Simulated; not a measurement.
# CrTe2 monolayer (2H): heat capacity C_V against temperature, fitted and tested on a withheld row

System: CrTe2 monolayer (2H), 1 Cr and 2 Te in the cell. Cell as run: a = 3.414, b = 3.414, c = 31.000 Å, angles 90.0, 90.0, 120.0°, 3 atoms. From the study “Lattice dynamics of CrTe2 monolayer (2H)”.

Method: DFT PBEsol, scalar-relativistic, plane waves, PAW; PAW set soft_1. Settings shared by all rows: cutoff 420 eV, 12×12×1 k-mesh, 6×6×1 q-mesh, fixed occupations, PAW set soft 1. Values taken over the cell's volume include its vacuum. The program's warnings: metallic iterate, phonon interpolation lacks quadrupole term and symmetry narrowed by fft grid. Without the field, the optical modes at Γ span 108 to 346 cm⁻¹. The phonon runs are without spin polarisation, although Cr often carries a moment. In a sheet or slab the interpolated bending branch near Γ is rough, since the rotational sum rule isn't imposed. Spin-orbit coupling is left out, which can matter for the heavy elements here. The starting cell was built on a prototype and not taken from a measurement. These are harmonic frequencies at zero temperature: anharmonic shifts, linewidths and thermal expansion are left out.

Harmonic thermodynamic functions per atom, from the density of states. Interpolated from a 6×6×1 q mesh.

Computed values, one withheld:

| temperature (K) | heat capacity C_V (J/mol-atom/K) |
| --- | --- |
| 0 | 0.00 |
| 100 | 15.68 |
| 200 | 21.54 |
| 300 | ? |
| 400 | 23.97 |
| 500 | 24.30 |
| 600 | 24.49 |
| 700 | 24.61 |
| 800 | 24.68 |
| 900 | 24.73 |
| 1000 | 24.77 |

What heat capacity C_V should the row at temperature = 300 K hold? Fit a suitable law to the other rows.

**Law.** At high temperature the harmonic heat capacity approaches 3R as C_V = 3R (1 − Θ²/20T² + b/T⁴), a parabola in 1/T², with Θ the second-moment Debye temperature. Only rows above 0.85 × 3R are used. In symbols, C_V = c0 + c1 w + c2 w², w = 10⁴/T², with heat capacity C_V in J/mol-atom/K.

**Fit.** Least squares on 8 rows gives c0 = 24.9274, c1 = -15.9612 and c2 = 9.6473.

```
temperature (K)         w  computed     fit  computed − fit
            200      0.25     21.54  21.540           0.000
            400    0.0625     23.97  23.968           0.002
            500      0.04     24.30  24.304          -0.004
            600  0.027778     24.49  24.491          -0.001
            700  0.020408     24.61  24.606           0.004
            800  0.015625     24.68  24.680           0.000
            900  0.012346     24.73  24.732          -0.002
           1000      0.01     24.77  24.769           0.001
```

The intercept, 24.93, stands against 3R = 24.94 J/(mol K). From the linear term, Θ = √(−20 × 10⁴ c1 / c0) = 358 K.

**Prediction.** At temperature = 300 K, w = 0.11111, so the law predicts 23.273 J/mol-atom/K. The computed value is 23.28 J/mol-atom/K, within one unit of its last digit of the prediction. The row lies between fitted rows, so this is an interpolation. The miss is of the size of the rounding of the printed values.

Measured cost: 11 min on 8 threads of Arm Neoverse V1, shared host (DFPT phonons, PBEsol, CrTe2, 3 atoms, k-mesh 12×12×1, cutoff 420 eV, q-mesh 6×6×1).

[Logs are printed without paths, hosts, clocks, repeated set-up lines and the standing remarks that a program may print on its own settings, such as how far it seeks lower states.]

[Hosts, paths, dates, database ids (printed as entryN), source tags and the programs' standing remarks are cut or masked in the printed files.]
